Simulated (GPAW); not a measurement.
Entries from a set of simulations; values are calculated unless marked as measured.

## B/Pt(111): work function by functional and basis

The cell holds 5 atoms: 4 Pt and 1 B. Cell: a = 2.772 Å, b = 2.772 Å, c = 26.990 Å, α = 90.0°, β = 90.0°, γ = 60.0°. Vacuum lies along c.

```yaml
method: GPAW, PAW setups; slab in vacuum (and 2 further levels or steps)
program: GPAW 26.7.0
settings_of_one_run: mode pw, cutoff 500 eV, PBE, k mesh (13, 13), fermi-dirac smearing, smearing width 0.1 eV, nbands 200, dipole on, probe 6.8 Å
cost: 9 runs, 1.9 h in all on 1 thread of Arm Neoverse V1, shared host (the runs of this entry)
notes: The in-plane lattice was kept as typed, which isn’t the functional’s own and leaves some strain; spin-orbit coupling and temperature are left out.
work_function_upper_and_lower_face: 6.300 and 5.703 eV
dipole_along_the_normal: -0.0219 e Å
```

With plane waves and PBE the work function is 6.30 eV on the upper face and 5.70 eV on the lower. The two faces differ by 0.60 eV, the step that the slab's dipole makes (e p/(ε0 A) gives 0.59 eV), so the dipole layer is needed.

**Work function of Cl/Pd(100) at several levels**

The cell holds 5 atoms: 4 Pd and 1 Cl. Cell: a = 2.751 Å, b = 2.751 Å, c = 25.454 Å, α = 90.0°, β = 90.0°, γ = 90.0°. Vacuum lies along c.

```xyz
5
Lattice="2.7506 0.0000 0.0000 0.0000 2.7506 0.0000 0.0000 0.0000 25.4538" Properties=species:S:1:pos:R:3
Pd    1.3753    1.3753    9.0000
Pd    0.0000    0.0000   10.9450
Pd    1.3753    1.3753   12.9583
Pd    0.0000    0.0000   14.9793
Cl    1.3753    1.3753   16.9359
```

```yaml
method: GPAW, PAW setups; slab in vacuum (and 2 further levels or steps)
program: GPAW 26.7.0
settings_of_one_run: mode pw, cutoff 400 eV, PBE, k mesh (11, 11), fermi-dirac smearing, smearing width 0.1 eV, nbands 160, dipole on, probe 6.8 Å
cost: 9 runs, 2.1 h in all on 1 thread of Arm Neoverse V1, shared host (the runs of this entry)
notes: The in-plane lattice was kept as typed, which isn’t the functional’s own and leaves some strain; spin-orbit coupling and temperature are left out.
work_function_upper_and_lower_face: 5.943 and 5.106 eV
dipole_along_the_normal: -0.0349 e Å
```

With plane waves and PBE the work function is 5.94 eV on the upper face and 5.11 eV on the lower. The two faces differ by 0.84 eV, the step that the slab's dipole makes (e p/(ε0 A) gives 0.83 eV), so the dipole layer is needed.

[Logs are printed without paths, hosts, clocks, repeated set-up lines and the standing remarks that a program may print on its own settings, such as how far it seeks lower states.]

[Hosts, paths, dates, database ids (printed as entryN), source tags and the programs' standing remarks are cut or masked in the printed files.]
